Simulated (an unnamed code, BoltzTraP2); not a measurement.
# CsKCl2 (invented, CuAu-ordered zincblende type): deformation potentials from strained cells

Wanted: volume and shear deformation potentials of CsKCl2 (invented, CuAu-ordered zincblende type), with elastic constants from the same runs. The cell was relaxed beforehand at this level; its volume lies 1.4 % over that of the starting entry.

Main program and level: unnamed code; DFT PBE, scalar-relativistic, plane waves, PAW.

**1. Set-up**

It takes space group P-4m2 (No. 115, tetragonal). Conventional cell: a = 5.256 Å, b = 5.256 Å, c = 7.453 Å, α = 90.00°, β = 90.00°, γ = 90.00°. Nearest to K lie 4 Cl at 3.09 Å. Cs has 4 Cl at 3.36 Å nearest. Nearest to Cl lie 2 K at 3.09 Å and 2 Cs at 3.36 Å. Farther neighbours and most contacts between anions are not listed.

**2. Tighter thresholds**

The runs that follow take small differences, which need a base closer to rest than an ordinary relaxation gives.

File input.yaml:

```yaml
crystal:
  lattice:
    - [5.2562362826, 0.0, 0.0]
    - [0.0, 5.2562362826, 0.0]
    - [0.0, 0.0, 7.4525417808]
  atoms:
    - { symbol: K, position: [0.0, 0.0, 0.0] }
    - { symbol: Cs, position: [0.5, 0.5, 0.5] }
    - { symbol: Cl, position: [0.0, 0.5, 0.2189647359] }
    - { symbol: Cl, position: [0.5, 0.0, 0.7810352641] }
kpoints:
  mp_grid: { grid: [6, 6, 4] }
hamiltonian:
  xc: pbe
scf:
  occupations: { method: fixed }
output:
  forces: true
  stress: true
  eigenvalues: true
relax:
  adjacent_minimum: "off"
  f_tol: 0.001
  max_steps: 60
  cell: { stress_tol: 0.01 }
```

The run is started by

```
$ dft run input.yaml --threads 2 --pin off --max-ram 5120MiB --backend cpu --events-out ev --progress --plain --runs-dir out
```

Numbers of over 12 decimals in the logs are rounded to 6 here.

The log of the run:

```text
Engine: dft, x86_64-unknown-linux-gnu
Pseudopotentials: kind: paw
Pseudopotential: K, paw, valence charge 9, recommended cutoff 420 eV (normal), K.paw
Pseudopotential: Cs, paw, valence charge 9, recommended cutoff 420 eV (normal), Cs.paw
Pseudopotential: Cl, paw, valence charge 7, recommended cutoff 420 eV (normal), Cl.paw
Functional definition: PBE
  parameter kappa = 0.804
[...]
F+E_penalty+E_count = -9375.06801728 eV   max|allowed force component| = 4.157e-4 eV/Å   (the final SCF, on the basis selected at the relaxed cell)
  cell:  # Å, volume = 205.5213 Å³
    - [5.254470, 0.0, 0]
    - [0.0, 5.254470, 0.0]
    - [0, 0.0, 7.443875]
  atoms:
    - { symbol: K, position: [0, 0.0, 0] }
    - { symbol: Cs, position: [0.500000, 0.500000, 0.500000] }
    - { symbol: Cl, position: [0, 0.500000, 0.218910] }
    - { symbol: Cl, position: [0.500000, 0.0, 0.781090] }
[key lines of the parts left out:]
SCF converged after 5 iterations
Free energy (F): -9375.068017 eV
Fermi energy:    -0.795105 eV
P = ⅓ Tr σ = 0.0017 GPa (0.017 kbar)
```

It took 16 s on 2 threads of Intel Xeon Platinum 8488C (Sapphire Rapids), shared host; peak memory 0.52 GiB; 31 s of CPU time.

Relaxation path:

```
step  energy less that of the first step (eV)  largest force component (eV/Å)  pressure (GPa)  volume (Å³)
   1                                   0.0000                          0.0008           -0.02       205.90
   2                                   0.0000                          0.0001           -0.01       205.76
   3                                   0.0000                          0.0004            0.00       205.52
  4*                                   0.0000                          0.0004            0.00       205.52
```

Relaxation steps marked * repeat the geometry before them on a plane-wave basis chosen anew for their cell, so energy and pressure can jump there.

Forces are held to the 8 operations that the run works with; a distortion that breaks them can't arise in this run.

| conventional cell, symmetrised | before | after | change |
| --- | --- | --- | --- |
| a (Å) | 5.256 | 5.254 | -0.0 % |
| b (Å) | 5.256 | 5.254 | -0.0 % |
| c (Å) | 7.453 | 7.444 | -0.1 % |
| volume (Å³/atom) | 51.47 | 51.38 | -0.2 % |

The relaxed structure:

```cif
data_structure
_symmetry_space_group_name_H-M 'P 1'
_symmetry_Int_Tables_number 1
_cell_length_a 5.2545
_cell_length_b 5.2545
_cell_length_c 7.4439
_cell_angle_alpha 90.000
_cell_angle_beta 90.000
_cell_angle_gamma 90.000
_cell_volume 205.52
loop_
_atom_site_label
_atom_site_type_symbol
_atom_site_fract_x
_atom_site_fract_y
_atom_site_fract_z
_atom_site_occupancy
K1 K 0.00000 0.00000 0.00000 1
Cs2 Cs 0.50000 0.50000 0.50000 1
Cl3 Cl 0.00000 0.50000 0.21891 1
Cl4 Cl 0.50000 0.00000 0.78109 1
```

Numbers from this step:

```yaml
free_energy: -9375.0680 eV
pressure: 0.001748 GPa
energy_per_atom: -2343.7670 eV
volume_per_atom: 51.38 Å³
vbm_k: -0.5, -0.5, 0
cbm_k: 0, 0, 0
gap_on_the_ground_state_mesh: 4.295 eV
direct_gap_on_the_ground_state_mesh: 4.470 eV
```

**3. Curvature at the band edges**

Central differences along 13 directions give the curvature at each extremum. Two step lengths are used, which the caption names.

File input.yaml:

```yaml
crystal:
  lattice:
    - [5.2544701174, 0.0, 0.0]
    - [0.0, 5.2544701174, 0.0]
    - [0.0, 0.0, 7.4438746759]
  atoms:
    - { symbol: K, position: [0.0, 0.0, 0.0] }
    - { symbol: Cs, position: [0.5, 0.5, 0.5] }
    - { symbol: Cl, position: [0.0, 0.5, 0.2189097041] }
    - { symbol: Cl, position: [0.5, 0.0, 0.7810902959] }
kpoints:
  mp_grid: { grid: [6, 6, 4] }
hamiltonian:
  xc: pbe
scf:
  occupations: { method: gaussian, width: 0.01 }
  n_extra_bands: 10
output:
  eigenvalues: true
  eigenstates:
    kpoints:
      - [0.0, 0.0, 0.0]
      - [0.006690199, 0.0, 0.0]
      - [0.0, 0.006690199, 0.0]
      - [0.0, 0.0, 0.009477836]
      - [0.004730685, 0.004730685, 0.0]
      - [0.004730685, -0.004730685, 0.0]
      - [0.004730685, 0.0, 0.006701842]
      - [0.004730685, 0.0, -0.006701842]
      [... 98 more points cut here ...]
checkpoint:
  read: start.run
  write: ck
  compress: false
  write_wavefunctions: false
  write_every: 100000
```

The log of the run:

```text
Warning: checkpoint.read: basis.xc_grid differs: saved 2, current 1 (points along each axis for each point of the dense box; where the key is left out runs that use forces, runs that use the stress, dielectric runs by a finite field, finite-displacement phonons, runs of phonons.displacement_patterns under a GGA or a meta-GGA, phonons by method: dfpt, dielectric runs by the response, runs on support functions, runs on [...]
[...]
--- Band table (eV; the first three rows and the last of 30) ---
  k-point 0: bands = [... 12 lower, -1.1273, -1.0867, -0.9698, -0.9698, 3.4997, 5.2245, 5.7043, 7.3725, ... 6 higher]
  k-point 1: bands = [... 12 lower, -1.1321, -1.1321, -0.9666, -0.9666, 3.7877, 5.2048, 5.6752, 6.8968, ... 6 higher]
  k-point 2: bands = [... 12 lower, -1.1366, -1.1366, -0.9635, -0.9635, 4.3653, 4.7327, 5.9600, 6.1569, ... 6 higher]
  k-point 29: bands = [... 12 lower, -1.1106, -0.9817, -0.9697, -0.9697, 5.2889, 5.3814, 5.3814, 6.5893, ... 6 higher]
[key lines of the parts left out:]
SCF converged after 3 iterations
Free energy (F): -9375.068090 eV
Fermi energy:    1.352305 eV
```

Wall time 16 s (2 threads); peak memory 0.61 GiB.

This step gave:

- free energy: -9375.0681 eV
- gap: 4.295 eV
- direct gap on the ground-state mesh: 4.469 eV
- least direct gap at the extrema: 4.470 eV

Principal masses from central differences at 0.008 and 0.03 1/Å; none where several bands meet, where no mass tensor could be fitted or where the gap at the point is too small for a parabola. Band extrema:

| band | point | k1 | k2 | k3 | valleys in the zone | degeneracy | E - E_VBM (eV) | direct gap there (eV) | m1 (m_e) | m2 (m_e) | m3 (m_e) | DOS mass of one valley (m_e) | conductivity mass (m_e) | non-parabolicity (1/eV) |
| --- | --- | --- | --- | --- | --- | --- | --- | --- | --- | --- | --- | --- | --- | --- |
| conduction | Γ | 0 | 0 | 0 | 1 | 1 | 4.295 | 4.47 | 0.541 | 0.541 | 0.562 | 0.548 | 0.548 | - |
| valence | M | -0.5 | -0.5 | 0 | 1 | 1 | 0 | 6.091 | 2.39 | 5.62 | 5.62 | 4.22 | 3.87 | - |

The refined gap is 4.295 eV, within a few meV of the value on the ground-state mesh. Spin–orbit coupling is left out, and with these heavy atoms it can move the edges and change the masses.

**4. Strained cell: uniform, +0.5 %**

Uniform scaling of the cell gives the volume potentials and the stiffness against it.

The cell differs from the one that the last finished run ended in (a 5.254 → 5.281 Å, b 5.254 → 5.281 Å, c 7.444 → 7.481 Å).

File input.yaml:

```yaml
crystal:
  lattice:
    - [5.280742468, 0.0, 0.0]
    - [0.0, 5.280742468, 0.0]
    - [0.0, 0.0, 7.4810940493]
  atoms:
    - { symbol: K, position: [0.0, 0.0, 0.0] }
    - { symbol: Cs, position: [0.5, 0.5, 0.5] }
    - { symbol: Cl, position: [0.0, 0.5, 0.2189097041] }
    - { symbol: Cl, position: [0.5, 0.0, 0.7810902959] }
kpoints:
  mp_grid: { grid: [4, 4, 4] }
hamiltonian:
  xc: pbe
scf:
  occupations: { method: gaussian, width: 0.01 }
  n_extra_bands: 7
output:
  forces: true
  stress: true
  eigenvalues: true
  eigenstates: { kpoints: [[0.0, 0.0, 0.0], [0.5, 0.5, 0.0]] }
  write_potential: true
  volumetric_format: npy
relax:
  adjacent_minimum: "off"
  f_tol: 0.002
  max_steps: 30
```

The log of the run:

```text
[...]
--- Relaxed structure (3 steps of the walk, 3 accepted, 0 SCFs on fresh bases) ---
  F+E_penalty+E_count = -9375.06670263 eV   max|allowed force component| = 2.211e-5 eV/Å
  atoms:
    - { symbol: K, position: [0, 0.0, 0.0] }
    - { symbol: Cs, position: [0.500000, 0.500000, 0.500000] }
    - { symbol: Cl, position: [0, 0.500000, 0.219298] }
    - { symbol: Cl, position: [0.500000, 0.0, 0.780702] }
[key lines of the parts left out:]
SCF converged after 4 iterations
Free energy (F): -9375.066703 eV
Fermi energy:    1.271117 eV
P = ⅓ Tr σ = -0.1352 GPa (-1.352 kbar)
```

Run time: 8.2 s. Hardware: 2 threads; peak memory 0.5 GiB; 16 s of CPU time.

No atom moved by 0.005 Å in the relaxation.

A gap read on the k-mesh alone can miss the band edges.

From the run's Fermi level; bands 1 to 16 are filled. Levels at the listed points:

| k1 | k2 | k3 | band 14 (eV) | band 15 (eV) | band 16 (eV) | band 17 (eV) | band 18 (eV) | band 19 (eV) |
| --- | --- | --- | --- | --- | --- | --- | --- | --- |
| 0 | 0 | 0 | -2.417 | -2.306 | -2.306 | 2.139 | 3.873 | 4.347 |
| 0.5 | 0.5 | 0 | -2.316 | -2.316 | -2.139 | 3.946 | 4.048 | 4.048 |

The pressure is -0.14 GPa.

**5. Strained cell: uniform, -0.5 %**

The same strain reversed: the difference of the two runs gives the linear term.

The cell differs from the one that the last finished run ended in (a 5.281 → 5.228 Å, b 5.281 → 5.228 Å, c 7.481 → 7.407 Å).

input.yaml, as its differences from that of step 4:

```diff
@@ -2,5 +2,5 @@
   lattice:
-    - [5.280742468, 0.0, 0.0]
-    - [0.0, 5.280742468, 0.0]
-    - [0.0, 0.0, 7.4810940493]
+    - [5.2281977668, 0.0, 0.0]
+    - [0.0, 5.2281977668, 0.0]
+    - [0.0, 0.0, 7.4066553025]
   atoms:
```

The log of the run:

```text
[...]
Crystal: 4 atoms, lattice volume = 202.454 Å³
Basis set: ecut = 420 eV, 3961 PW (Γ), exchange–correlation on 72×72×100 points (8 copies of the dense FFT grid, shifted against one another)
Bands: 23, of which v1, the nominal top of the filled ones, is band 16 counted from 1 (15 counted from 0)
Symmetry: 8 space group operations
[...]
k-point 17: bands = [... 12 lower, -1.0497, -0.9136, -0.9012, -0.9012, 5.3706, 5.4680, 5.4680, 6.6836, ... 3 higher]
--- Relaxed structure (2 steps of the walk, 2 accepted, 0 SCFs on fresh bases) ---
  F+E_penalty+E_count = -9375.06657836 eV   max|allowed force component| = 1.864e-3 eV/Å
  atoms:
    - { symbol: K, position: [0, 0.0, 0.0] }
    - { symbol: Cs, position: [0.5, 0.5, 0.500000] }
    - { symbol: Cl, position: [0, 0.5, 0.218694] }
    - { symbol: Cl, position: [0.5, 0.0, 0.781306] }
[key lines of the parts left out:]
SCF converged after 4 iterations
Free energy (F): -9375.066578 eV
Fermi energy:    1.436319 eV
P = ⅓ Tr σ = 0.1503 GPa (1.503 kbar)
```

It took 6.1 s on 2 threads; peak memory 0.5 GiB.

No atom moved by 0.005 Å in the relaxation.

From the run's Fermi level; bands 1 to 16 are filled. Levels at the listed points:

```csv
k1,k2,k3,band 14 (eV),band 15 (eV),band 16 (eV),band 17 (eV),band 18 (eV),band 19 (eV)
0,0,0,-2.462,-2.339,-2.339,2.157,3.873,4.357
0.5,0.5,0,-2.348,-2.348,-2.157,3.942,4.059,4.059
```

The pressure is 0.15 GPa.

**6. Strained cell: along x, +0.5 %**

A stretch along x gives the potentials and stresses for that axis.

The cell differs from the one that the last finished run ended in (a 5.228 → 5.281 Å, b 5.228 → 5.254 Å, c 7.407 → 7.444 Å).

input.yaml, as its differences from that of step 5:

```diff
@@ -2,5 +2,5 @@
   lattice:
-    - [5.2281977668, 0.0, 0.0]
-    - [0.0, 5.2281977668, 0.0]
-    - [0.0, 0.0, 7.4066553025]
+    - [5.280742468, 0.0, 0.0]
+    - [0.0, 5.2544701174, 0.0]
+    - [0.0, 0.0, 7.4438746759]
   atoms:
```

The log of the run:

```text
[...]
Crystal: 4 atoms, lattice volume = 206.549 Å³
Basis set: ecut = 420 eV, 4073 PW (Γ), exchange–correlation on 72×72×100 points (8 copies of the dense FFT grid, shifted against one another)
Bands: 23, of which v1, the nominal top of the filled ones, is band 16 counted from 1 (15 counted from 0)
Symmetry: 4 space group operations
[...]
--- Relaxed structure (3 steps of the walk, 3 accepted, 0 SCFs on fresh bases) ---
  F+E_penalty+E_count = -9375.06783905 eV   max|allowed force component| = 4.868e-4 eV/Å
  atoms:
    - { symbol: K, position: [0.0, 0.0, -0.000495989] }
    - { symbol: Cs, position: [0.5, 0.500000, 0.499461] }
    - { symbol: Cl, position: [0.0, 0.500000, 0.219465] }
    - { symbol: Cl, position: [0.5, 0.0, 0.781570] }
[key lines of the parts left out:]
SCF converged after 5 iterations
Free energy (F): -9375.067839 eV
Fermi energy:    1.325373 eV
P = ⅓ Tr σ = -0.0453 GPa (-0.453 kbar)
```

Elapsed: 11 s, on 2 threads; peak memory 0.53 GiB.

No atom moved by 0.005 Å in the relaxation.

From the run's Fermi level; bands 1 to 16 are filled. Levels at the listed points:

```csv
k1,k2,k3,band 14 (eV),band 15 (eV),band 16 (eV),band 17 (eV),band 18 (eV),band 19 (eV)
0,0,0,-2.432,-2.32,-2.315,2.145,3.876,4.354
0.5,0.5,0,-2.327,-2.325,-2.145,3.945,4.047,4.055
```

**7. Strained cell: along x, -0.5 %**

The same strain reversed: the difference of the two runs gives the linear term.

The cell differs from the one that the last finished run ended in (a 5.281 → 5.228 Å).

input.yaml, as its differences from that of step 6:

```diff
@@ -2,3 +2,3 @@
   lattice:
-    - [5.280742468, 0.0, 0.0]
+    - [5.2281977668, 0.0, 0.0]
     - [0.0, 5.2544701174, 0.0]
```

The log of the run:

```text
[...]
Crystal: 4 atoms, lattice volume = 204.494 Å³
Basis set: ecut = 420 eV, 4021 PW (Γ), exchange–correlation on 72×72×100 points (8 copies of the dense FFT grid, shifted against one another)
Bands: 23, of which v1, the nominal top of the filled ones, is band 16 counted from 1 (15 counted from 0)
Symmetry: 4 space group operations
[...]
--- Relaxed structure (3 steps of the walk, 3 accepted, 0 SCFs on fresh bases) ---
  F+E_penalty+E_count = -9375.06778630 eV   max|allowed force component| = 7.961e-4 eV/Å
  atoms:
    - { symbol: K, position: [0.0, 0, 0.000461532] }
    - { symbol: Cs, position: [0.5, 0.500000, 0.500581] }
    - { symbol: Cl, position: [0.0, 0.500000, 0.218388] }
    - { symbol: Cl, position: [0.5, 0, 0.780570] }
[key lines of the parts left out:]
SCF converged after 5 iterations
Free energy (F): -9375.067786 eV
Fermi energy:    1.380206 eV
P = ⅓ Tr σ = 0.0499 GPa (0.499 kbar)
```

The job ended after 11 s (2 threads; peak memory 0.52 GiB).

No atom moved by 0.005 Å in the relaxation.

From the run's Fermi level; bands 1 to 16 are filled. Levels at the listed points:

| k1 | k2 | k3 | band 14 (eV) | band 15 (eV) | band 16 (eV) | band 17 (eV) | band 18 (eV) | band 19 (eV) |
| --- | --- | --- | --- | --- | --- | --- | --- | --- |
| 0 | 0 | 0 | -2.447 | -2.33 | -2.325 | 2.151 | 3.87 | 4.35 |
| 0.5 | 0.5 | 0 | -2.339 | -2.337 | -2.151 | 3.941 | 4.053 | 4.061 |

**8. Strained cell: along z, +0.5 %**

A stretch along z gives the potentials and stresses for that axis.

The cell differs from the one that the last finished run ended in (a 5.228 → 5.254 Å, c 7.444 → 7.481 Å).

input.yaml, as its differences from that of step 7:

```diff
@@ -2,5 +2,5 @@
   lattice:
-    - [5.2281977668, 0.0, 0.0]
+    - [5.2544701174, 0.0, 0.0]
     - [0.0, 5.2544701174, 0.0]
-    - [0.0, 0.0, 7.4438746759]
+    - [0.0, 0.0, 7.4810940493]
   atoms:
```

The log of the run:

```text
[...]
Crystal: 4 atoms, lattice volume = 206.549 Å³
Basis set: ecut = 420 eV, 4065 PW (Γ), exchange–correlation on 72×72×108 points (8 copies of the dense FFT grid, shifted against one another)
Bands: 23, of which v1, the nominal top of the filled ones, is band 16 counted from 1 (15 counted from 0)
Symmetry: 8 space group operations
[...]
--- Relaxed structure (3 steps of the walk, 3 accepted, 0 SCFs on fresh bases) ---
  F+E_penalty+E_count = -9375.06783703 eV   max|allowed force component| = 1.823e-5 eV/Å
  atoms:
    - { symbol: K, position: [0, 0.0, 0.0] }
    - { symbol: Cs, position: [0.500000, 0.500000, 0.500000] }
    - { symbol: Cl, position: [0, 0.500000, 0.219265] }
    - { symbol: Cl, position: [0.500000, 0.0, 0.780735] }
[key lines of the parts left out:]
SCF converged after 4 iterations
Free energy (F): -9375.067837 eV
Fermi energy:    1.325075 eV
P = ⅓ Tr σ = -0.0447 GPa (-0.447 kbar)
```

Elapsed: 8 s, on 2 threads; peak memory 0.5 GiB; 15 s of CPU time.

From the run's Fermi level; bands 1 to 16 are filled. Levels at the listed points:

```csv
k1,k2,k3,band 14 (eV),band 15 (eV),band 16 (eV),band 17 (eV),band 18 (eV),band 19 (eV)
0,0,0,-2.432,-2.316,-2.316,2.145,3.868,4.344
0.5,0.5,0,-2.328,-2.328,-2.145,3.943,4.054,4.054
```

(Continued in part 2 of 2.)

[Launcher and loader lines and one remark on files are left out of these logs.]

[Logs are printed without paths, hosts, clocks, repeated set-up lines and the standing remarks that a program may print on its own settings, such as how far it seeks lower states.]

[Hosts, paths, dates, database ids (printed as entryN), source tags and the programs' standing remarks are cut or masked in the printed files.]
